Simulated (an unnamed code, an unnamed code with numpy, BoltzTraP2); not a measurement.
# KScS2 (invented, CuAu-ordered zincblende type): Seebeck coefficient, 300 K against p-type doping, fitted and tested on a withheld row

System: KScS2 (invented, CuAu-ordered zincblende type), 1 K, 1 Sc and 2 S in the cell, space group P-4m2. Cell as run: a = 4.119, b = 4.119, c = 7.320 Å, angles 90.0, 90.0, 90.0°, 4 atoms. From the study “Band extrema and thermoelectric coefficients of KScS2 (invented, CuAu-ordered zincblende type)”.

Method: DFT PBE, scalar-relativistic, plane waves, PAW (unnamed code). Settings shared by all rows: cutoff 420 eV. Semilocal functionals usually give gaps that are too small, and light masses that are too light along with them. The structure was built on a prototype and is not known to exist; its stability against other structures was not tested.

Boltzmann transport in rigid bands with a constant relaxation time, without phonon drag. Mean of the diagonal.

The table, with one value held back:

```
p-type doping (cm⁻³)  Seebeck coefficient, 300 K (μV/K)
            1.000e17                              970.4
            1.000e18                              772.0
            3.000e18                              677.4
            1.000e19                                  ?
            3.000e19                              479.3
            1.000e20                              376.5
            3.000e20                              284.5
            1.000e21                              190.4
```

Fit the rows given and predict the Seebeck coefficient, 300 K at p-type doping = 1.000e19 cm⁻³.

**Law.** For a non-degenerate semiconductor the Seebeck coefficient moves by (k/e) ln 10 = 198 μV/K for each decade of carriers, a straight line in log10 n. Only rows with |S| over 200 μV/K (a picked bound, near the onset of degeneracy) and past any maximum of |S| are used. In symbols, S = c0 + c1 log10 n, with Seebeck coefficient, 300 K in μV/K.

**Fit.** Least squares on 6 rows: the means are 18.9052 for log10 n and 593.35 for the value; the sums about the means are Sxx = 8.62863 and Sxy = -1704.13. So c1 = Sxy/Sxx = -197.497 and c0 = 593.35 − c1 × 18.9052 = 4327.07.

```
p-type doping (cm⁻³)  log10 n  computed     fit  computed − fit
            1.000e17       17     970.4  969.62            0.78
            1.000e18       18     772.0  772.12           -0.12
            3.000e18   18.477     677.4  677.92           -0.52
            3.000e19   19.477     479.3  480.42           -1.12
            1.000e20       20     376.5  377.13           -0.63
            3.000e20   20.477     284.5  282.92            1.58
```

The slope is -197 μV/K a decade, 100 % of the non-degenerate 198.

**Prediction.** At p-type doping = 1.000e19 cm⁻³, log10 n = 19, so the law predicts 574.63 μV/K. The computed value is 573.7 μV/K, 0.93 below the prediction (0.2 % of it). The row lies between fitted rows, so this is an interpolation. The miss is about equal to the rms residual of the fit, 0.92.

Measured cost of this study's runs, whether or not they are used above (unnamed code, PBE, KScS2, 4 atoms, cutoff 420 eV), all on 2 threads of Intel Xeon Platinum 8488C (Sapphire Rapids), shared host:

| run | k-mesh | dense mesh | runs | wall time |
| --- | --- | --- | --- | --- |
| SCF | 4×4×4 | – | 1 | 1.4 s |
| cell relaxation | 4×4×4 | – | 1 | 15 s |
| cell relaxation | 6×6×4 | – | 2 | 4.7 to 14 s each |
| SCF, dense-mesh levels and bands, from a saved state | 6×6×4 | 14×14×8 | 1 | 15 s |
| SCF and states at listed k-points, from a saved state | 6×6×4 | – | 1 | 15 s |

[Launcher and loader lines and one remark on files are left out of these logs.]

[Logs are printed without paths, hosts, clocks, repeated set-up lines and the standing remarks that a program may print on its own settings, such as how far it seeks lower states.]

[Hosts, paths, dates, database ids (printed as entryN), source tags and the programs' standing remarks are cut or masked in the printed files.]
